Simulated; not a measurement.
# Levels of theory for the phonons of SrBe2In2 (built on the sites of a database entry of SrMg2Bi2), part 3 of 3

Aim: how much do the phonons of SrBe2In2 (built on the sites of a database entry of SrMg2Bi2) hang on the functional and the potentials, and what does each cost?

DFT PBEsol, scalar-relativistic, plane waves, PAW (the session's first sound run).

So far, highest optical mode at the zone centre (no LO-TO term) (cm⁻¹): step 5 (phonons at this level, cutoff 420 eV, level PBEsol, PAW) 384; step 7 (LDA, PAW, cell volume -3.8 %) 392.

The structure was built from a prototype and need not be the compound's stable phase.

## (9) Phonons at this level, cutoff 420 eV, level PBE, PAW

Level of this step: DFT PBE, scalar-relativistic, plane waves, PAW.

Phonons at this level's own cell.

File input.yaml:

```yaml
crystal:
  lattice:
    - [4.3656936865, -2.8031e-06, 0.0]
    - [-2.1828444157, 3.7808030392, 0.0]
    - [0.0, 0.0, 7.264783709]
  atoms:
    - { symbol: Sr, position: [0.0, 0.0, 0.0] }
    - { symbol: Be, position: [0.6666666667, 0.3333333333, 0.3008126915] }
    - { symbol: Be, position: [0.3333333333, 0.6666666667, 0.6991873085] }
    - { symbol: In, position: [0.6666666667, 0.3333333333, 0.6520398164] }
    - { symbol: In, position: [0.3333333333, 0.6666666667, 0.3479601836] }
kpoints:
  mp_grid: { grid: [9, 9, 6] }
hamiltonian:
  xc: pbe
scf:
  occupations: { method: methfessel_paxton, width: 0.2 }
output:
  eigenvalues: true
phonons:
  method: dfpt
```

Command:

```
> dft run input.yaml --threads 4 --pin off --max-ram 14336MiB --backend cpu --events-out ev --progress --plain --runs-dir out
```

Numbers of over 12 decimals in the logs are rounded to 6 here.

What it wrote:

```text
[...]
Crystal: 5 atoms, lattice volume = 119.911 Å³
Basis set: ecut = 420 eV, 2335 PW (Γ), exchange–correlation on 60×60×100 points (8 copies of the dense FFT grid, shifted against one another)
Bands: 25, of which v1, the nominal top of the filled ones, is band 20 counted from 1 (19 counted from 0)
Symmetry: 12 space group operations
k-points: 140 of 486 (irreducible under 2 space group operations, time reversal used)
[...]
k-point 1: bands = [... 16 lower, 4.5073, 7.7332, 7.7332, 9.0852, 9.3579, 9.5100, 9.5100, 10.5071, ... 1 higher]
  k-point 2: bands = [... 16 lower, 5.3881, 7.9067, 7.9067, 8.0336, 9.0322, 9.0322, 9.3737, 10.3049, ... 1 higher]
  k-point 139: bands = [... 16 lower, 3.8692, 5.4089, 5.6632, 6.7776, 7.0981, 8.5504, 9.3574, 10.1321, ... 1 higher]
[...]
ASR residual: 6.714e-5 → 0.000e0 eV/Å²; symmetrization residual: 6.881e-5 eV/Å²
  ASR residual per site (eV/Å²): 2.59e-5 6.71e-5 6.71e-5 5.87e-6 5.87e-6
[...]
[key lines of the parts left out:]
SCF converged after 11 iterations
Free energy (F): -14924.386242 eV
Fermi energy:    7.286269 eV
```

Run time: 81 s. Hardware: 4 threads of Arm Neoverse V1, shared host; peak memory 1.8 GiB; 5.2 min of CPU time.

Patterns of degenerate modes are one choice out of their space. Modes at Γ, with each element's share of the kinetic energy:

| mode | frequency (cm⁻¹) | symmetry | Sr % | Be % | In % |
| --- | --- | --- | --- | --- | --- |
| 1 | 0.0 | acoustic | 26 | 5 | 68 |
| 2 | 0.0 | acoustic | 26 | 5 | 68 |
| 3 | 0.0 | acoustic | 26 | 5 | 68 |
| 4 | 62.3 | Eg | 0 | 6 | 94 |
| 5 | 62.3 | Eg | 0 | 6 | 94 |
| 6 | 91.6 | Eu | 73 | 0 | 26 |
| 7 | 91.6 | Eu | 73 | 0 | 26 |
| 8 | 94.2 | A1g | 0 | 4 | 96 |
| 9 | 112.7 | A2u | 73 | 0 | 27 |
| 10 | 313.4 | A2u | 1 | 95 | 4 |
| 11 | 342.0 | Eu | 0 | 94 | 5 |
| 12 | 342.0 | Eu | 0 | 94 | 5 |
| 13 | 354.9 | Eg | 0 | 94 | 6 |
| 14 | 354.9 | Eg | 0 | 94 | 6 |
| 15 | 367.8 | A1g | 0 | 96 | 4 |

The highest optical mode at the zone centre (no LO-TO term) is 367.8 cm⁻¹, -15.8 cm⁻¹ against the base run, at a volume +4.3 % from the base. Acoustic zeros apart, the lowest mode solved is real, 62.3 cm⁻¹.

## (10) Relaxation at the next level, cutoff 420 eV, level RPBE, PAW

RPBE binds more weakly than PBE, so it marks the soft end of the GGA family. The cell is relaxed at this level first, starting from the base cell; the level goes from PBEsol, PAW to RPBE, PAW.

This step: DFT RPBE, scalar-relativistic, plane waves, PAW.

File input.yaml:

```yaml
crystal:
  lattice:
    - [4.3041661436, -2.7636e-06, 0.0]
    - [-2.1520806784, 3.7275186043, 0.0]
    - [0.0, 0.0, 7.1625380799]
  atoms:
    - { symbol: Sr, position: [0.0, 0.0, 0.0] }
    - { symbol: Be, position: [0.6666666667, 0.3333333333, 0.2999289556] }
    - { symbol: Be, position: [0.3333333333, 0.6666666667, 0.7000710444] }
    - { symbol: In, position: [0.6666666667, 0.3333333333, 0.6515468571] }
    - { symbol: In, position: [0.3333333333, 0.6666666667, 0.3484531429] }
kpoints:
  mp_grid: { grid: [9, 9, 6] }
hamiltonian:
  xc: rpbe
scf:
  occupations: { method: methfessel_paxton, width: 0.2 }
output:
  forces: true
  stress: true
  eigenvalues: true
  write_density: true
  write_potential: true
  elf: true
  volumetric_format: npy
relax:
  adjacent_minimum: "off"
  f_tol: 0.001
  max_steps: 60
  cell: { stress_tol: 0.01 }
```

What it wrote:

```text
[...]
Crystal: 5 atoms, lattice volume = 114.915 Å³
Basis set: ecut = 420 eV, 2237 PW (Γ), exchange–correlation on 60×60×96 points (8 copies of the dense FFT grid, shifted against one another)
Bands: 25, of which v1, the nominal top of the filled ones, is band 20 counted from 1 (19 counted from 0)
Symmetry: 12 space group operations
[...]
k-points: 62 of 486
[...]
cell:  # Å, volume = 124.4560 Å³
    - [4.418616, -2.8371163056056e-6, 0]
    - [-2.209305, 3.826635, 0]
    - [0.0, 0, 7.360591]
  atoms:
    - { symbol: Sr, position: [0, 0, -3.7540064119304354e-19] }
    - { symbol: Be, position: [0.666667, 0.333333, 0.301148] }
    - { symbol: Be, position: [0.333333, 0.666667, 0.698852] }
    - { symbol: In, position: [0.666667, 0.333333, 0.651406] }
    - { symbol: In, position: [0.333333, 0.666667, 0.348594] }
[key lines of the parts left out:]
SCF converged after 7 iterations
Free energy (F): -14949.840788 eV
Fermi energy:    7.046150 eV
P = ⅓ Tr σ = -0.0011 GPa (-0.011 kbar)
```

Wall time 20 s (4 threads); peak memory 0.54 GiB; 78 s of CPU time.

Relaxation path:

| step | energy less that of the first step (eV) | largest force component (eV/Å) | pressure (GPa) | volume (Å³) |
| --- | --- | --- | --- | --- |
| 1 | 0.0000 | 0.1132 | 3.67 | 114.91 |
| 2 | -0.0801 | 0.1459 | -1.03 | 128.19 |
| 3 | -0.0989 | 0.0175 | -0.12 | 124.93 |
| 4 | -0.0993 | 0.0010 | 0.01 | 124.42 |
| 5 | -0.0993 | 0.0004 | 0.00 | 124.46 |
| 6* | -0.1010 | 0.0005 | 0.00 | 124.46 |

Relaxation steps marked * repeat the geometry before them on a plane-wave basis chosen anew for their cell, so energy and pressure can jump there.

The run keeps the 12 symmetry operations that it works with, so distortions that break them were not tested.

| conventional cell, symmetrised | before | after | change |
| --- | --- | --- | --- |
| a (Å) | 4.304 | 4.419 | +2.7 % |
| b (Å) | 4.304 | 4.419 | +2.7 % |
| c (Å) | 7.163 | 7.361 | +2.8 % |
| volume (Å³/atom) | 22.98 | 24.89 | +8.3 % |

Final coordinates:

```xyz
5
Lattice="4.4186 0.0000 0.0000 -2.2093 3.8266 0.0000 0.0000 0.0000 7.3606" Properties=species:S:1:pos:R:3 pbc="T T T"
Sr    0.0000    0.0000    0.0000
Be    2.2093    1.2755    2.2166
Be    0.0000    2.5511    5.1440
In    2.2093    1.2755    4.7947
In    0.0000    2.5511    2.5659
```

The volume is 24.89 Å³/atom, +8.3 % against the base level.

The cell grew by 8.3 % in volume. From the first step to the last the energy fell by 0.101 eV, across changes of basis, and the largest move was 0.009 Å (Be3 and 1 other atom alike).

## (11) Phonons at this level, cutoff 420 eV, level RPBE, PAW

Phonons at this level's own cell.

File input.yaml:

```yaml
crystal:
  lattice:
    - [4.4186158619, -2.8371e-06, 0.0]
    - [-2.209305474, 3.8266350046, 0.0]
    - [0.0, 0.0, 7.36059056]
  atoms:
    - { symbol: Sr, position: [0.0, 0.0, 0.0] }
    - { symbol: Be, position: [0.6666666667, 0.3333333333, 0.3011476019] }
    - { symbol: Be, position: [0.3333333333, 0.6666666667, 0.6988523981] }
    - { symbol: In, position: [0.6666666667, 0.3333333333, 0.6514056031] }
    - { symbol: In, position: [0.3333333333, 0.6666666667, 0.3485943969] }
kpoints:
  mp_grid: { grid: [9, 9, 6] }
hamiltonian:
  xc: rpbe
scf:
  occupations: { method: methfessel_paxton, width: 0.2 }
output:
  eigenvalues: true
phonons:
  method: dfpt
```

What it wrote:

```text
[...]
Crystal: 5 atoms, lattice volume = 124.456 Å³
Basis set: ecut = 420 eV, 2443 PW (Γ), exchange–correlation on 60×60×100 points (8 copies of the dense FFT grid, shifted against one another)
Bands: 25, of which v1, the nominal top of the filled ones, is band 20 counted from 1 (19 counted from 0)
Symmetry: 12 space group operations
k-points: 140 of 486 (irreducible under 2 space group operations, time reversal used)
[...]
k-point 1: bands = [... 16 lower, 4.3265, 7.4884, 7.4884, 8.8134, 8.9511, 9.2213, 9.2213, 10.2244, ... 1 higher]
  k-point 2: bands = [... 16 lower, 5.1721, 7.6511, 7.6511, 7.7742, 8.7673, 8.7673, 8.9617, 10.0272, ... 1 higher]
  k-point 139: bands = [... 16 lower, 3.6512, 5.2191, 5.4377, 6.5425, 6.8669, 8.2768, 9.0729, 9.8500, ... 1 higher]
[...]
ASR residual: 6.389e-5 → 0.000e0 eV/Å²; symmetrization residual: 6.653e-5 eV/Å²
  ASR residual per site (eV/Å²): 3.19e-5 6.39e-5 6.39e-5 6.43e-6 6.43e-6
[...]
[key lines of the parts left out:]
SCF converged after 11 iterations
Free energy (F): -14949.840788 eV
Fermi energy:    7.046150 eV
```

The job ended after 88 s (4 threads; peak memory 1.8 GiB; 5.6 min of CPU time).

Patterns of degenerate modes are one choice out of their space. The modes at Γ (shares of kinetic energy by element, %):

| mode | frequency (cm⁻¹) | symmetry | Sr % | Be % | In % |
| --- | --- | --- | --- | --- | --- |
| 1 | 0.0 | acoustic | 26 | 5 | 68 |
| 2 | 0.0 | acoustic | 26 | 5 | 68 |
| 3 | 0.0 | acoustic | 26 | 5 | 68 |
| 4 | 60.5 | Eg | 0 | 6 | 94 |
| 5 | 60.5 | Eg | 0 | 6 | 94 |
| 6 | 87.5 | Eu | 73 | 0 | 26 |
| 7 | 87.5 | Eu | 73 | 0 | 26 |
| 8 | 92.9 | A1g | 0 | 4 | 96 |
| 9 | 107.8 | A2u | 73 | 0 | 27 |
| 10 | 303.4 | A2u | 1 | 95 | 5 |
| 11 | 326.9 | Eu | 0 | 94 | 5 |
| 12 | 326.9 | Eu | 0 | 94 | 5 |
| 13 | 340.2 | Eg | 0 | 94 | 6 |
| 14 | 340.2 | Eg | 0 | 94 | 6 |
| 15 | 357.9 | A1g | 0 | 96 | 4 |

The highest optical mode at the zone centre (no LO-TO term) is 357.9 cm⁻¹, -25.7 cm⁻¹ against the base run, at a volume +8.3 % from the base. Acoustic zeros apart, the lowest mode solved is real, 60.5 cm⁻¹.

## (12) Relaxation at the next level, cutoff 500 eV, level r2SCAN, PAW

The meta-GGA r2SCAN uses the kinetic energy density and often gives cells nearer experiment than a GGA. The cell is relaxed at this level first, starting from the base cell; the level goes from PBEsol, PAW to r2SCAN, PAW, with a cutoff of 500 eV.

This step: DFT r2SCAN, scalar-relativistic, plane waves, PAW.

File input.yaml:

```yaml
crystal:
  lattice:
    - [4.3041661436, -2.7636e-06, 0.0]
    - [-2.1520806784, 3.7275186043, 0.0]
    - [0.0, 0.0, 7.1625380799]
  atoms:
    - { symbol: Sr, position: [0.0, 0.0, 0.0] }
    - { symbol: Be, position: [0.6666666667, 0.3333333333, 0.2999289556] }
    - { symbol: Be, position: [0.3333333333, 0.6666666667, 0.7000710444] }
    - { symbol: In, position: [0.6666666667, 0.3333333333, 0.6515468571] }
    - { symbol: In, position: [0.3333333333, 0.6666666667, 0.3484531429] }
kpoints:
  mp_grid: { grid: [9, 9, 6] }
hamiltonian:
  xc: r2scan
scf:
  occupations: { method: methfessel_paxton, width: 0.2 }
output:
  forces: true
  stress: true
  eigenvalues: true
relax:
  adjacent_minimum: "off"
  f_tol: 0.001
  max_steps: 60
  cell: { stress_tol: 0.01 }
```

What it wrote:

```text
[...]
Crystal: 5 atoms, lattice volume = 114.915 Å³
Basis set: ecut = 500 eV, 2949 PW (Γ), exchange–correlation on 128×128×216 points (64 copies of the dense FFT grid, shifted against one another)
Bands: 25, of which v1, the nominal top of the filled ones, is band 20 counted from 1 (19 counted from 0)
Symmetry: 12 space group operations
[...]
k-points: 62 of 486
[...]
cell:  # Å, volume = 118.9676 Å³
    - [4.349755, -2.7929019196934204e-6, 0]
    - [-2.174875, 3.767000, 0]
    - [0, 0, 7.260532]
  atoms:
    - { symbol: Sr, position: [0, 0, 0] }
    - { symbol: Be, position: [0.666667, 0.333333, 0.303547] }
    - { symbol: Be, position: [0.333333, 0.666667, 0.696453] }
    - { symbol: In, position: [0.666667, 0.333333, 0.652055] }
    - { symbol: In, position: [0.333333, 0.666667, 0.347945] }
[key lines of the parts left out:]
SCF converged after 7 iterations
Free energy (F): -14964.773261 eV
Fermi energy:    7.391456 eV
P = ⅓ Tr σ = 0.0056 GPa (0.056 kbar)
```

Wall time 45 s (4 threads); peak memory 0.78 GiB; 2.9 min of CPU time.

Step by step:

| step | energy less that of the first step (eV) | largest force component (eV/Å) | pressure (GPa) | volume (Å³) |
| --- | --- | --- | --- | --- |
| 1 | 0.0000 | 0.0323 | 1.60 | 114.91 |
| 2 | -0.0138 | 0.0407 | -0.71 | 121.14 |
| 3 | -0.0203 | 0.0082 | -0.02 | 119.06 |
| 4 | -0.0203 | 0.0016 | 0.01 | 118.95 |
| 5 | -0.0203 | 0.0003 | 0.00 | 118.97 |
| 6* | -0.0206 | 0.0003 | 0.01 | 118.97 |

Relaxation steps marked * repeat the geometry before them on a plane-wave basis chosen anew for their cell, so energy and pressure can jump there.

The run keeps the 12 symmetry operations that it works with, so distortions that break them were not tested.

| conventional cell, symmetrised | before | after | change |
| --- | --- | --- | --- |
| a (Å) | 4.304 | 4.350 | +1.1 % |
| b (Å) | 4.304 | 4.350 | +1.1 % |
| c (Å) | 7.163 | 7.261 | +1.4 % |
| volume (Å³/atom) | 22.98 | 23.79 | +3.5 % |

The atoms that moved most (Å, as changes of fractional coordinates times the final cell):

| atom | dx | dy | dz | length |
| --- | --- | --- | --- | --- |
| Be2 | 0.000 | 0.000 | 0.026 | 0.026 |
| Be3 | 0.000 | 0.000 | -0.026 | 0.026 |

The relaxed structure:

```xyz
5
Lattice="4.3498 0.0000 0.0000 -2.1749 3.7670 0.0000 0.0000 0.0000 7.2605" Properties=species:S:1:pos:R:3 pbc="T T T"
Sr    0.0000    0.0000    0.0000
Be    2.1749    1.2557    2.2039
Be    0.0000    2.5113    5.0566
In    2.1749    1.2557    4.7343
In    0.0000    2.5113    2.5263
```

The volume is 23.79 Å³/atom, +3.5 % against the base level.

The cell grew by 3.5 % in volume. From the first step to the last the energy fell by 0.021 eV, across changes of basis, and the largest move was 0.026 Å (Be2 and 1 other atom alike).

## (13) Phonons at this level, cutoff 500 eV, level r2SCAN, PAW

Phonons at this level's own cell.

File input.yaml:

```yaml
crystal:
  lattice:
    - [4.3497549603, -2.7929e-06, 0.0]
    - [-2.1748750614, 3.7669996923, 0.0]
    - [0.0, 0.0, 7.260531783]
  atoms:
    - { symbol: Sr, position: [0.0, 0.0, 0.0] }
    - { symbol: Be, position: [0.6666666667, 0.3333333333, 0.3035473622] }
    - { symbol: Be, position: [0.3333333333, 0.6666666667, 0.6964526378] }
    - { symbol: In, position: [0.6666666667, 0.3333333333, 0.6520545237] }
    - { symbol: In, position: [0.3333333333, 0.6666666667, 0.3479454763] }
kpoints:
  mp_grid: { grid: [9, 9, 6] }
hamiltonian:
  xc: r2scan
scf:
  occupations: { method: methfessel_paxton, width: 0.2 }
output:
  eigenvalues: true
phonons:
  method: dfpt
```

What it wrote:

```text
[...]
Crystal: 5 atoms, lattice volume = 118.968 Å³
Basis set: ecut = 500 eV, 2997 PW (Γ), exchange–correlation on 160×160×270 points (125 copies of the dense FFT grid, shifted against one another)
Bands: 25, of which v1, the nominal top of the filled ones, is band 20 counted from 1 (19 counted from 0)
Symmetry: 12 space group operations
k-points: 140 of 486 (irreducible under 2 space group operations, time reversal used)
[...]
k-point 1: bands = [... 16 lower, 4.4134, 7.8275, 7.8275, 9.3850, 9.7247, 9.7803, 9.7803, 10.8599, ... 1 higher]
  k-point 2: bands = [... 16 lower, 5.2962, 7.9981, 7.9981, 8.2862, 9.2869, 9.2869, 9.7438, 10.6314, ... 1 higher]
  k-point 139: bands = [... 16 lower, 3.6606, 5.3371, 5.6037, 6.7452, 7.1989, 8.7898, 9.6571, 10.4842, ... 1 higher]
[...]
ASR residual: 2.345e-4 → 0.000e0 eV/Å²; symmetrization residual: 6.899e-5 eV/Å²
  ASR residual per site (eV/Å²): 1.61e-4 2.35e-4 2.35e-4 5.87e-5 5.87e-5
[...]
[key lines of the parts left out:]
SCF converged after 11 iterations
Free energy (F): -14964.773369 eV
Fermi energy:    7.391458 eV
```

Run time: 6.6 min. Hardware: 4 threads; peak memory 3.4 GiB.

Patterns of degenerate modes are one choice out of their space. Modes at Γ, with each element's share of the kinetic energy:

| mode | frequency (cm⁻¹) | symmetry | Sr % | Be % | In % |
| --- | --- | --- | --- | --- | --- |
| 1 | 0.0 | acoustic | 26 | 5 | 68 |
| 2 | 0.0 | acoustic | 26 | 5 | 68 |
| 3 | 0.0 | acoustic | 26 | 5 | 68 |
| 4 | 61.5 | Eg | 0 | 6 | 94 |
| 5 | 61.5 | Eg | 0 | 6 | 94 |
| 6 | 94.9 | Eu | 73 | 0 | 26 |
| 7 | 94.9 | Eu | 73 | 0 | 26 |
| 8 | 95.2 | A1g | 0 | 4 | 96 |
| 9 | 117.2 | A2u | 73 | 0 | 27 |
| 10 | 334.1 | A2u | 1 | 95 | 4 |
| 11 | 356.9 | Eu | 0 | 94 | 5 |
| 12 | 356.9 | Eu | 0 | 94 | 5 |
| 13 | 363.4 | Eg | 0 | 94 | 6 |
| 14 | 363.4 | Eg | 0 | 94 | 6 |
| 15 | 387.5 | A1g | 0 | 96 | 4 |

The highest optical mode at the zone centre (no LO-TO term) is 387.5 cm⁻¹, +3.9 cm⁻¹ against the base run, at a volume +3.5 % from the base. Acoustic zeros apart, the lowest mode solved is real, 61.5 cm⁻¹.

## (14) Comparing the runs

Times are for 4 threads of Arm Neoverse V1, shared host. Results by setting:

| no. | level | highest optical mode at the zone centre (no LO-TO term) (cm⁻¹) | volume per atom (Å³) | lowest optical zone-centre mode (cm⁻¹) | time | memory (GiB) |
| --- | --- | --- | --- | --- | --- | --- |
| 1 | PBEsol, PAW | 383.6 | 22.98 | 64.22 | 73 s | 1.7 |
| 2 | LDA, PAW | 391.9 | 22.11 | 64.45 | 70 s | 1.6 |
| 3 | PBE, PAW | 367.8 | 23.98 | 62.34 | 81 s | 1.8 |
| 4 | RPBE, PAW | 357.9 | 24.89 | 60.48 | 88 s | 1.8 |
| 5 | r2SCAN, PAW | 387.5 | 23.79 | 61.45 | 6.6 min | 3.4 |

## (15) Results

| Quantity | Value |
| --- | --- |
| highest optical mode at the zone centre (no LO-TO term), PBEsol, PAW | 384 cm⁻¹ |
| highest optical mode at the zone centre (no LO-TO term), LDA, PAW | 392 cm⁻¹ |
| highest optical mode at the zone centre (no LO-TO term), PBE, PAW | 368 cm⁻¹ |
| highest optical mode at the zone centre (no LO-TO term), RPBE, PAW | 358 cm⁻¹ |
| highest optical mode at the zone centre (no LO-TO term), r2SCAN, PAW | 387 cm⁻¹ |

**Reading.** By the CPU time of the phonon run, the cheapest rung within 2 % of the dearest one (r2SCAN, PAW, 387 cm⁻¹) in this frequency is LDA, PAW (392 cm⁻¹). Cost alone does not say which rung is right; that takes a measurement or a higher method. Across the rungs the highest optical mode at the zone centre (no LO-TO term) spans 358 cm⁻¹ (RPBE, PAW) to 392 cm⁻¹ (LDA, PAW), a spread of 8.9 % of the base value, while the cell spans 22.11 (LDA, PAW) to 24.89 Å³/atom (RPBE, PAW). The phonon runs cost from 4.4 min (LDA, PAW) to 26 min (r2SCAN, PAW) of CPU time. The lowest optical mode at Γ spans 60 cm⁻¹ (RPBE, PAW) to 64 cm⁻¹ (LDA, PAW). With no gap, or one that is small against the smearing, the frequencies hang on the k mesh and the smearing, most of all near Kohn anomalies. The starting cell was built on a prototype and not taken from a measurement, so the phase need not exist. These are harmonic frequencies at zero temperature: anharmonic shifts, linewidths and thermal expansion are left out.

[Logs are printed without paths, hosts, clocks, repeated set-up lines and the standing remarks that a program may print on its own settings, such as how far it seeks lower states.]

[Hosts, paths, dates, database ids (printed as entryN), source tags and the programs' standing remarks are cut or masked in the printed files.]
